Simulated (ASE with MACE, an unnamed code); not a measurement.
# Site preference of As in place of Si in Σ13 (320)[001] symmetric tilt boundary in Si with 25 % Ge, 7 of 14 solute atoms at the boundaries (56 atoms), part 2 of 3

Aim: make As in place of Si at several sites of Σ13 (320)[001] symmetric tilt boundary in Si with 25 % Ge, 7 of 14 solute atoms at the boundaries (56 atoms), relax each, and compare their energies.

unnamed code; Kohn-Sham DFT, PBE, PAW (set soft_2), plane waves.

The cell: 42 Si and 14 Ge. The cell is under 6 Å thick along one periodic direction.

So far. Step 2 (Single point at the start): The r.m.s. force at the start is 0.19 eV/Å. Step 3 (Relaxation): The relaxation converged after 3 steps, 0.346 eV below its start, with a largest force component of 0.024 eV/Å.

## 4. Single point at the relaxed geometry

The electronic structure is read at the final geometry, in a run of its own.

File input.yaml:

```yaml
crystal:
  lattice:
    - [5.54146, 0.0, 0.0]
    - [2.77073, 9.99002, 0.0]
    - [0.0, 0.0, 21.87224]
  atoms:
    - { symbol: Si, position: [0.30001, 0.19839, 0.98174] }
    - { symbol: Si, position: [0.64401, 0.01356, 0.00326] }
    - { symbol: Si, position: [0.55429, 0.82462, 0.04057] }
    - { symbol: Si, position: [0.96271, 0.6744, 0.05651] }
    - { symbol: Si, position: [0.80999, 0.48213, 0.06179] }
    - { symbol: Ge, position: [0.10203, 0.26901, 0.07816] }
    [... 44 atom lines left out ...]
    - { symbol: Si, position: [0.51967, 0.50335, 0.57632] }
    - { symbol: Si, position: [0.8033, 0.29115, 0.56003] }
    - { symbol: Si, position: [0.64473, 0.09999, 0.55231] }
    - { symbol: Ge, position: [0.06605, 0.94569, 0.5366] }
    - { symbol: Si, position: [0.96227, 0.74983, 0.50533] }
    - { symbol: Si, position: [0.31087, 0.56623, 0.48315] }
kpoints:
  mp_grid: { grid: [2, 1, 1] }
hamiltonian:
  xc: pbe
scf:
  occupations: { method: fermi_dirac, width: 0.025 }
output:
  forces: true
  stress: true
  populations: true
  dos:
    method: { smearing: { sigma: 0.08 } }
    de: 0.1
    projected:
      site_lists:
        Ge: [Ge]
        Si: [Si]
        lower_grain: [0, 1, 2, 3, 4, 5, 6, 7, 8, 9, 10, 11, 12, 13, 14, 15, 16, 17, 18, 19, 20, 21, 22, 23, 24, 25, 26, 27]
        upper_grain: [28, 29, 30, 31, 32, 33, 34, 35, 36, 37, 38, 39, 40, 41, 42, 43, 44, 45, 46, 47, 48, 49, 50, 51, 52, 53, 54, 55]
  eigenvalues: true
  write_density: true
  write_potential: true
  volumetric_format: npy
```

Started as:

```
dft run input.yaml --threads 6 --pin off --max-ram 102400MiB --backend cuda --events-out ev --progress --plain --runs-dir out
```

Numbers of over 12 decimals in the logs are rounded to 6 here.

The log of the run:

```text
[...]
GPU FFT provider: cuFFT
GPU libraries: cuBLAS 13.8.2, cuFFT 12.4.0, cuSOLVER 12.3.4
Crystal: 56 atoms, lattice volume = 1210.832 Å³
Basis set: ecut = 420 eV, 23705 PW (Γ), exchange–correlation on 80×144×300 points (8 copies of the dense FFT grid, shifted against one another)
Bands: 238, of which v1, the nominal top of the filled ones, is band 182 counted from 1 (181 counted from 0)
Symmetry: 1 space group operations
[...]
k-points: 2
[...]
GPU buffer pool allocated for 432000 grid points (all kernels)
[...]
SCF iter   1: F=—  HF=-86827.879331 eV  |F-HF|=—  |Δ(HF+E_count)|=         —  Δρ=2.12e-3  dr2=1.23e-1  ethr=1.77e-3  ⟨swp⟩=6.0  Hψ=1958  notcnv=0  defer=39
[...]
SCF iter   8: F=-86827.860464 eV  HF=-86827.860464 eV  |F-HF|=4.53e-8  |Δ(HF+E_count)|=   4.17e-7  Δρ=1.59e-6  dr2=3.67e-8  ethr=2.75e-11  ⟨swp⟩=14.5  Hψ=3975  notcnv=0
SCF 1 converged in 8 iterations: F = -86827.860464 eV  dr2 = 3.67e-8
[...]
SCF converged after 8 iterations
Free energy (F): -86827.860464 eV
[...]
Internal energy: -86827.860462 eV  (E = F + TS)
E sigma→0 (E₀):  -86827.860463 eV
Entropy (-TS):   -0.000002 eV (-0.000 meV/atom)
Fermi energy:    6.560926 eV
[...]
--- Forces (eV/Å), atoms counted from 1 ---
  atom   1  Si     0.01221033    -0.01069023    -0.00570338
  atom   2  Si    -0.00419988     0.02357807    -0.00128468
  atom   3  Si    -0.00119650    -0.00156925     0.01115313
  atom   4  Si     0.01495614    -0.00846829    -0.01802068
  atom   5  Si    -0.00683988     0.01904834    -0.00408282
  atom   6  Ge     0.00282841    -0.00792060    -0.00640295
  atom   7  Ge     0.00963632    -0.01185290     0.01802219
  atom   8  Si    -0.00104083     0.00513590    -0.01169528
  atom   9  Si     0.00404110    -0.01620688     0.02307483
  atom  10  Si     0.00150007     0.01357329    -0.00061860
  atom  11  Si     0.00020092     0.01220110     0.01052319
  atom  12  Ge    -0.00820997     0.00044755    -0.00415858
  atom  13  Si    -0.00570223    -0.00911935     0.00124730
  atom  14  Ge    -0.00356267     0.00598774    -0.00777509
[...]
atom  55  Si     0.01274757    -0.00659033     0.02313303
  atom  56  Si     0.00228637    -0.00017533     0.00700695
  max |Σ_I F_I| component: 1.32e-5 eV/Å
--- Stress (GPa, compression-positive) ---
       -2.402901      -0.563982       0.101725
       -0.563982      -0.418123      -0.018980
        0.101725      -0.018980      -1.140511
  P = ⅓ Tr σ = -1.3205 GPa (-13.205 kbar)
--- Band table (eV) ---
[...]
--- Löwdin populations: 56 sites ---
  site symbol       q [e]
     0     Si      3.9429
     1     Si      3.9192
     2     Si      3.9569
[...]
55     Si      3.9610
  spilling = 0.005338 (of n_electrons = 364.000000)
```

It took 4.4 s on 1 × NVIDIA H100 80GB HBM3 with 6 threads of AMD EPYC 7R13 (Zen 3), shared host; peak memory 1.3 GiB.

That memory is the host's; the program planned 7.3 GiB on the GPU.

The run gave:

| Item | Value |
| --- | --- |
| free energy | -86827.8605 eV |
| free energy per atom | -1550.4975 eV/atom |
| SCF cycles | 8 |
| pressure | -1.321 GPa |
| r.m.s. force component | 0.00972 eV/Å |
| longest force | 0.02849 eV/Å |
| Fermi energy | 6.561 eV |
| gap (highest filled to lowest empty level) | 0.6506 eV |
| spilling of the projection | 0.005338 |

Löwdin charges by element (they lack the spilled electrons, 0.035 e an atom on average):

| element | coordination | atoms | mean charge (e) | spread | least | most |
| --- | --- | --- | --- | --- | --- | --- |
| Ge | all | 14 | -0.025 | 0.0176 | -0.0574 | 0.0168 |
| Si | all | 42 | 0.0546 | 0.0164 | 0.0293 | 0.0844 |

By region:

| region | atoms | mean length of the force (eV/Å) |
| --- | --- | --- |
| lower grain | 28 | 0.017 |
| upper grain | 28 | 0.015 |

States in the cell by windows of 1 eV, zero at the Fermi level; the larger projections on atomic orbitals stand beside the total:

| from (eV) | to (eV) | total | Si p | lower grain | upper grain | Si s | Ge p | Ge s |
| --- | --- | --- | --- | --- | --- | --- | --- | --- |
| -18 | -13 | 0.0 | 0.0 | 0.0 | 0.0 | 0.0 | 0.0 | 0.0 |
| -13 | -12 | 1.0 | 0.0 | 0.4 | 0.6 | 0.7 | 0.0 | 0.3 |
| -12 | -11 | 6.3 | 1.0 | 2.9 | 3.3 | 3.1 | 0.3 | 1.8 |
| -11 | -10 | 19.3 | 4.1 | 9.7 | 9.5 | 9.4 | 1.3 | 4.4 |
| -10 | -9 | 14.9 | 3.3 | 7.6 | 7.3 | 7.8 | 1.0 | 2.6 |
| -9 | -8 | 14.2 | 3.8 | 6.8 | 7.3 | 6.6 | 1.1 | 2.6 |
| -8 | -7 | 18.4 | 6.2 | 9.3 | 9.1 | 7.8 | 1.9 | 2.4 |
| -7 | -6 | 15.4 | 6.2 | 7.6 | 7.7 | 5.4 | 2.0 | 1.7 |
| -6 | -5 | 11.0 | 4.9 | 5.5 | 5.4 | 3.7 | 1.5 | 0.9 |
| -5 | -4 | 17.6 | 10.5 | 8.8 | 8.7 | 3.0 | 3.3 | 0.7 |
| -4 | -3 | 31.9 | 23.2 | 15.8 | 15.9 | 1.6 | 6.4 | 0.5 |
| -3 | -2 | 33.8 | 23.6 | 16.9 | 16.6 | 1.4 | 8.1 | 0.4 |
| -2 | -1 | 29.0 | 20.1 | 14.3 | 14.3 | 0.8 | 7.5 | 0.2 |
| -1 | 0 | 11.2 | 7.3 | 5.4 | 5.6 | 0.2 | 3.3 | 0.1 |
| 0 | 1 | 9.5 | 4.4 | 4.4 | 4.3 | 1.9 | 1.4 | 1.0 |
| 1 | 2 | 25.3 | 11.5 | 11.2 | 11.3 | 5.4 | 3.6 | 2.0 |
| 2 | 3 | 39.5 | 19.9 | 16.7 | 16.7 | 5.9 | 5.9 | 1.7 |

The curve was stored every 0.100 eV, coarse against its broadening of 0.08 eV, so these counts are rough.

Between -25 and -18 eV lie 140 more states.

The levels nearest the highest filled one (over half full), pooled over k-points and spins:

| level less the highest filled one (eV) | occupation |
| --- | --- |
| -0.463 | 2 |
| -0.438 | 2 |
| -0.394 | 2 |
| -0.309 | 2 |
| -0.128 | 2 |
| 0 | 2 |
| 0.651 | 0 |
| 0.793 | 0 |
| 0.911 | 0 |
| 0.964 | 0 |
| 0.996 | 0 |
| 1.03 | 0 |

Planar average of the electrostatic potential energy along the normal, with the Fermi level as zero, after a running mean with a triangular window 4 Å wide at its base:

| height (Å) | potential energy (eV) |
| --- | --- |
| 0.0 | -3.90 |
| 0.6 | -4.11 |
| 1.3 | -4.41 |
| 1.9 | -4.46 |
| 2.5 | -4.45 |
| 3.1 | -4.46 |
| 3.8 | -4.48 |
| 4.4 | -4.53 |
| 5.0 | -4.59 |
| 5.5 | -4.65 |
| 6.3 | -4.72 |
| 6.9 | -4.76 |
| 7.4 | -4.73 |
| 8.0 | -4.67 |
| 8.7 | -4.53 |
| 9.3 | -4.32 |
| 9.9 | -4.10 |
| 10.5 | -4.05 |
| 11.2 | -4.18 |
| 11.8 | -4.42 |
| 12.4 | -4.64 |
| 13.0 | -4.71 |
| 13.7 | -4.77 |
| 14.3 | -4.78 |
| 14.9 | -4.75 |
| 15.5 | -4.72 |
| 16.2 | -4.63 |
| 16.8 | -4.55 |
| 17.4 | -4.47 |
| 17.9 | -4.39 |
| 18.7 | -4.32 |
| 19.2 | -4.27 |
| 19.8 | -4.19 |
| 20.4 | -4.00 |
| 21.1 | -3.82 |
| 21.7 | -3.87 |

Valence density in the cb plane at fractional x = 0.291, with atoms of Si and Ge within 0.2 Å of it. It is the smooth field of the valence electrons, not physical close to the nuclei.

Values in e/Å³, 13 rows by 16 columns, each cell a mean:
```
 0  0  0  0  0  0  0  0  0  0  0  0  0  0  0  0
 0  0  0  0  0  0  0  0  0  0  0  0  0  0  0  0
 0  0  0  0  0  0  0  0  0  0  0  0  0  0  0  1
 0  0  0  0  0  0  0  0  0  0  0  0  0  0  0 16
 0  0  0  0  0  0  0  0  0  0  0  0  0  0  0  2
 0  0  0  0  0  0  0  0  0  0  0  0  0  0  0  0
 0  0  0  0  0  0  0  0  0  0  0  0  0  0  0  0
 0  0  0  0  0  0  0  0  0  0  0  1 15  1  0  0
 0  0  0  0  0  0  0  0  0  0  0  0  4  0  0  0
 0  0  0  0  0  0  0  0  0  0  0  0  0  0  0  0
 0  0  0  0  0  0  0  0  0  0  0  0  0  0  0  0
 0  0  0  0  0  0  0  0  0  0  0  0  0  0  0  0
 0  0  0  0  0  0  0  0  0  0  0  0  0  0  0  0
```
Columns run along c (16.0 Å, from fractional 0.27 to 1.00 of the cell), rows up along b (10.4 Å). Atoms in or near the plane, at fractional coordinates: Si at (0.98, 0.20), Si at (0.30, 0.96), Si at (0.34, 0.38), Si at (0.48, 0.07), Ge at (0.98, 0.71), Ge at (0.84, 0.39), Si at (0.66, 0.46), Si at (0.62, 0.88), Si at (0.48, 0.57).

Electrostatic potential energy in the cb plane at fractional x = 0.291, with atoms of Si and Ge within 0.2 Å of it. With pseudopotentials it is smooth inside the atoms' cores, unlike the true potential.

Ten even steps from '0' (-44 eV) to '9' (10 eV), each cell a mean:
```
99986568999997300168999998888999987778999999
99861015899998400269999999999999862137999999
99850004899999755689999999999999840005899998
99873126899999988899999999999999851026888887
99987678999999998899999999999999986578988886
99999888999999988789999999999999999999998998
99998755799999988889999999999999999999999999
99998634789999998889999999889999999999999999
99998766899999987789999986446899999999999999
99999888999999986689999972002799999999999999
99999988999999987789999971002799999887889999
99999989999999998889999985225899998731378999
99999999999999998767899998888999998500048999
99999998899999986203789899999999998510158999
99999875578999983000589999999999999865689999
99999730047888885102689999999999999988899999
99888730037888898667899999999999999888999999
98888863368999999999999999999999998878999999
88888988889999999999999999999999998878999999
99899999999999999999999998889999999888999999
99999999999999999999999986347899999878999999
99999999999999999999999961003899998767899999
99999999999999877899999861003799998878899999
99999999999998621479999985336899999889999999
```
Columns run along c (16.0 Å, from fractional 0.04 to 0.77 of the cell; values clipped at the 3rd and 97th percentile), rows up along b (10.4 Å). Atoms in or near the plane, at fractional coordinates: Si at (0.13, 0.89), Si at (0.30, 0.96), Si at (0.34, 0.38), Si at (0.48, 0.07), Si at (0.66, 0.46), Si at (0.62, 0.88), Si at (0.48, 0.57).

Between filled and empty levels lie 0.651 eV on the run's k-points; the mesh holds the band edges only if they fold onto it, so the gap at this level can be narrower or closed, while semilocal functionals tend to narrow gaps against experiment. Mean Löwdin charges: Ge -0.03, Si +0.05 e (they miss 0.53 % of the electrons, so they add up to more than the cell's charge). Charges this small depend on the projection, at times even in sign. The largest share in the top eV of filled states is Si p (67 % of the projected weight), and in the lowest eV of empty states Si p (49 % of the projected weight).

## 5. As on a site of Si, site Si24

The site has 4 bonded neighbours (Si3Ge) at 2.40 Å on average, by cutoffs that count no bonds between two metal atoms or like ions, in the lower grain. The change is made in the relaxed cell and the atoms are relaxed again, with spin allowed.

File input.yaml:

```yaml
crystal:
  lattice:
    - [5.54146, 0.0, 0.0]
    - [2.77073, 9.99002, 0.0]
    - [0.0, 0.0, 21.87224]
  atoms:
    [... atom lines 1 to 20 left out ...]
    - { symbol: Si, position: [0.31849, 0.38009, 0.33882] }
    - { symbol: Si, position: [0.68035, 0.1994, 0.36946] }
    - { symbol: Si, position: [0.5249, 0.00363, 0.38608], spin: 0.6 }
    - { symbol: As, position: [0.81043, 0.79384, 0.40446], spin: 0.6 }
    - { symbol: Ge, position: [0.64464, 0.59983, 0.41], spin: 0.6 }
    - { symbol: Si, position: [0.06818, 0.44903, 0.42527] }
    - { symbol: Ge, position: [0.96523, 0.25334, 0.45682] }
    [... atom lines 28 to 56 left out ...]
magnetization:
  spin_polarized: true
kpoints:
  mp_grid: { grid: [2, 1, 1] }
hamiltonian:
  xc: pbe
scf:
  occupations: { method: fermi_dirac, width: 0.025 }
  lower_state_search: "off"
output:
  forces: true
  eigenvalues: true
relax:
  f_tol: 0.05
  max_steps: 90
```

The log of the run:

```text
[...]
GPU FFT provider: cuFFT
GPU libraries: cuBLAS 13.8.2, cuFFT 12.4.0, cuSOLVER 12.3.4
Crystal: 56 atoms, lattice volume = 1210.832 Å³
Basis set: ecut = 420 eV, 23705 PW (Γ), exchange–correlation on 80×144×300 points (8 copies of the dense FFT grid, shifted against one another)
Bands: 245, of which v1, the nominal top of the filled ones, is band 188 counted from 1 (187 counted from 0)
Symmetry: 1 space group operations
[...]
k-points: 2
[...]
Starting moments: Σ|m| = 3 μB on 5 of 56 sites
[...]
GPU buffer pool allocated for 432000 grid points (all kernels)
[...]
SCF iter   1: F=—  HF=-91051.561667 eV  |F-HF|=—  |Δ(HF+E_count)|=         —  Δρ=2.29e-2 (↑2.27e-2 ↓2.29e-2)  dr2=2.11e1  dr2_m=1.24e0  M=0.049 μB ∫|m|=0.552 μB  β_m=0.30  ethr=3.10e-3  ⟨swp⟩=6.0  Hψ=4018  notcnv=0  defer=56
[...]
spin=Collinear: Resta preconditioning applied to the charge; magnetization (m = ρ↑ − ρ↓) channel mixes plain (no charge-response kernel on spin).
SCF iter   2: F=—  HF=-91049.754950 eV  |F-HF|=—  |Δ(HF+E_count)|=    1.81e0  Δρ=1.71e-2 (↑1.68e-2 ↓1.71e-2)  dr2=1.13e1  dr2_m=6.20e-1  M=0.053 μB ∫|m|=0.439 μB  β_m=0.30  ethr=3.10e-3  ⟨swp⟩=1.0  Hψ=1128  notcnv=0  defer=85
SCF iter   3: F=—  HF=-91047.664904 eV  |F-HF|=—  |Δ(HF+E_count)|=    2.09e0  Δρ=6.28e-3 (↑5.70e-3 ↓6.28e-3)  dr2=8.71e-1  dr2_m=3.06e-1  M=0.113 μB ∫|m|=0.356 μB  β_m=0.30  ethr=3.02e-3  ⟨swp⟩=3.0  Hψ=1124  notcnv=0  defer=86
[...]
SCF iter   7: F=—  HF=-91047.715231 eV  |F-HF|=—  |Δ(HF+E_count)|=   1.75e-2  Δρ=1.35e-3 (↑1.33e-3 ↓1.35e-3)  dr2=2.60e-3  dr2_m=1.95e-2  M=0.024 μB ∫|m|=0.144 μB  β_m=0.30  ethr=3.76e-6  ⟨swp⟩=2.0  Hψ=1108  notcnv=0  defer=182
[...]
spin-set hold released at iteration 7 (site moments contracting): the magnetisation degrees of freedom join the quasi-Newton model from the next iteration; the mixer history was flushed
SCF iter   8: F=—  HF=-91047.719125 eV  |F-HF|=—  |Δ(HF+E_count)|=   3.89e-3  Δρ=9.56e-4 (↑9.50e-4 ↓9.56e-4)  dr2=1.33e-3  dr2_m=9.86e-3  M=0.018 μB ∫|m|=0.116 μB  β_m=0.65  ethr=6.93e-7  ⟨swp⟩=2.0  Hψ=1284  notcnv=0  defer=182
[...]
SCF iter  12: F=-91047.725437 eV  HF=-91047.725434 eV  |F-HF|=3.01e-6  |Δ(HF+E_count)|=   2.28e-5  Δρ=7.07e-6 (↑7.07e-6 ↓6.60e-6)  dr2=5.07e-6  dr2_m=1.47e-7  M=0.000 μB ∫|m|=0.003 μB  ethr=1.67e-8  ⟨swp⟩=5.0  Hψ=3326  notcnv=0
WARN: the starting moments were not kept: the SCF closed with an absolute magnetisation of 2.7e-3 μB, where they sum to 3 μB in size (5 sites). That is at most 0.1 of that sum. Measured as dr2_m measures the in/out step, that magnetisation stands 6.6e-8 eV from none, [...]
SCF 1 converged in 12 iterations: F = -91047.725437 eV  dr2 = 5.07e-6
[...]
relax step   1: F+E_penalty+E_count = -91047.72543714 eV  Δ(F+E_penalty+E_count) = +0.000e0 eV  max|allowed force component| = 9.823e-1 eV/Å  Δτ_max = 0.0000 Å  (12 SCF iters, dr2 threshold 6.25e-5 eV, accepted)
[...]
relax step   2: F+E_penalty+E_count = -91047.92039793 eV  Δ(F+E_penalty+E_count) = -1.950e-1 eV  max|allowed force component| = 1.445e-1 eV/Å  Δτ_max = 0.1337 Å  (7 SCF iters, dr2 threshold 6.03e-5 eV, accepted)
[...]
relax step   3: F+E_penalty+E_count = -91047.93318043 eV  Δ(F+E_penalty+E_count) = -1.278e-2 eV  max|allowed force component| = 4.346e-2 eV/Å  Δτ_max = 0.0412 Å  (8 SCF iters, accepted)
SCF converged after 8 iterations
Magnetization: 0.0000 μB (187.5000 up, 187.5000 down)
Absolute magnetization: 0.0001 μB (∫|ρ↑−ρ↓|, with the PAW one-centre terms)
[...]
Per-site moments (μB) at R_I (Å): [(-8.7927787258757e-8, 0.972794), (2.9417910121880643e-8, 0.947419), (-9.7114301805215e-8, 0.947419), (-4.434890488024309e-8, 0.957439), (2.0419493079415745e-8, 0.976136), [...]
Free energy (F): -91047.933180 eV
[...]
Internal energy: -91047.932293 eV  (E = F + TS)
E sigma→0 (E₀):  -91047.932737 eV
Entropy (-TS):   -0.000888 eV (-0.016 meV/atom)
Fermi energy:    6.934962 eV
[...]
Σ components = -91047.933180   (vs F -91047.933180, Δ=0.00e0)
--- Forces (eV/Å), atoms counted from 1 ---
  atom   1  Si     0.00299420     0.00206972     0.00565352
  atom   2  Si    -0.00013889    -0.00513912    -0.00490860
  atom   3  Si     0.00623364     0.00494178    -0.00214883
  atom   4  Si     0.00704739    -0.00443621    -0.00273365
[...]
atom  56  Si    -0.00926832     0.00813558    -0.01284999
  max |Σ_I F_I| component: 7.49e-6 eV/Å
--- Band table (eV) ---
[...]
--- Relaxed structure (3 steps of the walk, 3 accepted, 0 SCFs on fresh bases) ---
  F+E_penalty+E_count = -91047.93318043 eV   max|allowed force component| = 4.346e-2 eV/Å
  atoms:
    - { symbol: Si, position: [0.302316, 0.197087, 0.981354] }
    - { symbol: Si, position: [0.646460, 0.013055, 0.00325579] }
    - { symbol: Si, position: [0.556057, 0.824407, 0.040834] }
    - { symbol: Si, position: [0.965646, 0.674854, 0.056727] }
[...]
- { symbol: Si, position: [0.306900, 0.566924, 0.483996] }
```

It took 9.6 s on 1 × NVIDIA H100 80GB HBM3 with 6 threads; peak memory 1.4 GiB.

That memory is the host's; the program planned 12.6 GiB on the GPU.

The program notes that starting moments were not kept. Further notices: filled band counts differ across k points.

The relaxation converged after 3 steps, 0.208 eV below its start, with a largest force component of 0.043 eV/Å.

The surroundings of the As atom, after relaxation, nearest first, numbered as they follow in the input and with coordinates relative to it.

| atom | x | y | z | distance (Å) | bonds |
| --- | --- | --- | --- | --- | --- |
| As24 | 0.00 | 0.00 | 0.00 | 0.00 | 4 |
| Si23 | -0.98 | 2.18 | -0.38 | 2.42 | 4 |
| Si55 | 0.75 | -0.45 | 2.27 | 2.43 | 4 |
| Si19 | 1.68 | -0.26 | -1.88 | 2.54 | 4 |
| Ge25 | -1.42 | -2.11 | 0.15 | 2.55 | 4 |
| Si26 | 0.61 | -3.48 | 0.44 | 3.56 | 4 |
| Si56 | 2.18 | -2.27 | 1.75 | 3.60 | 4 |
| Si28 | -1.88 | 2.73 | 1.69 | 3.72 | 4 |
| Si18 | -2.47 | 1.70 | -2.22 | 3.73 | 4 |
| Ge54 | 1.88 | 1.53 | 2.91 | 3.79 | 4 |
| Ge14 | 0.25 | -0.60 | -3.84 | 3.89 | 4 |
| Si20 | -2.56 | -2.25 | -1.94 | 3.92 | 4 |

The column of bonds counts only the pairs Si-Si within 2.88 Å, Si-Ge within 2.98 Å, Si-As within 2.93 Å, Ge-Ge within 2.93 Å, Ge-As within 2.93 Å; other neighbours, such as metal atoms beside each other in a compound, aren't counted, and periodic images can show an atom twice.

The largest move is 0.17 Å, by Ge25.

## 6. As on a site of Si, site Si45

The site has 4 bonded neighbours (Si4) at 2.40 Å on average, in the upper grain. 

Input and log are left out; they have the form of those shown for this kind of step.

It took 8.5 s on 1 × NVIDIA H100 80GB HBM3 with 6 threads of AMD EPYC 7R13 (Zen 3), shared host; peak memory 1.4 GiB.

That memory is the host's; the program planned 12.6 GiB on the GPU.

The relaxation converged after 3 steps, 0.178 eV below its start, with a largest force component of 0.026 eV/Å.

## 7. As on a site of Si, site Si20

The site has 4 bonded neighbours (Si3Ge) at 2.35 Å on average, in the lower grain. 

Input and log are left out; they have the form of those shown for this kind of step.

It took 9.8 s on 1 × NVIDIA H100 80GB HBM3 with 6 threads of AMD EPYC 7R13 (Zen 3), shared host; peak memory 1.4 GiB.

That memory is the host's; the program planned 12.6 GiB on the GPU.

The relaxation converged after 4 steps, 0.196 eV below its start, with a largest force component of 0.019 eV/Å.

A closer look about the As atom, after relaxation: 10 atoms, nearest first, numbered in the order of the input, with positions taken from that point.

| atom | x | y | z | distance (Å) | bonds |
| --- | --- | --- | --- | --- | --- |
| As20 | 0.00 | 0.00 | 0.00 | 0.00 | 4 |
| Si21 | -1.21 | -1.98 | 0.51 | 2.38 | 4 |
| Si15 | 1.57 | -0.42 | -1.78 | 2.41 | 4 |
| Ge25 | 1.16 | 0.29 | 2.15 | 2.46 | 4 |
| Si19 | -1.40 | 2.02 | 0.18 | 2.47 | 4 |
| Si26 | -2.40 | -1.20 | 2.34 | 3.56 | 4 |
| Ge14 | -2.70 | 1.63 | -1.87 | 3.67 | 4 |
| Si16 | -2.60 | -2.33 | -1.37 | 3.75 | 4 |
| Si56 | -0.85 | 0.00 | 3.68 | 3.77 | 4 |
| Ge14 | 2.84 | 1.63 | -1.87 | 3.78 | 4 |

The column of bonds counts only the pairs Si-Si within 2.88 Å, Si-Ge within 2.98 Å, Si-As within 2.88 Å, Ge-Ge within 2.93 Å, Ge-As within 2.88 Å; other neighbours, such as metal atoms beside each other in a compound, aren't counted, and periodic images can show an atom twice.

The largest move is 0.10 Å, by Si19.

## 8. As on a site of Si, site Si28

The site has 4 bonded neighbours (Si2Ge2) at 2.43 Å on average, in the lower grain. 

Input and log are left out; they have the form of those shown for this kind of step.

Elapsed: 14 s, on 1 × NVIDIA H100 80GB HBM3 with 6 threads of AMD EPYC 7R13 (Zen 3), shared host; peak memory 1.4 GiB.

That memory is the host's; the program planned 12.6 GiB on the GPU.

The relaxation converged after 7 steps, 0.188 eV below its start, with a largest force component of 0.038 eV/Å.

[end of part 2 of 3]

[Logs are printed without paths, hosts, clocks, repeated set-up lines and the standing remarks that a program may print on its own settings, such as how far it seeks lower states.]

[Hosts, paths, dates, database ids (printed as entryN), source tags and the programs' standing remarks are cut or masked in the printed files.]
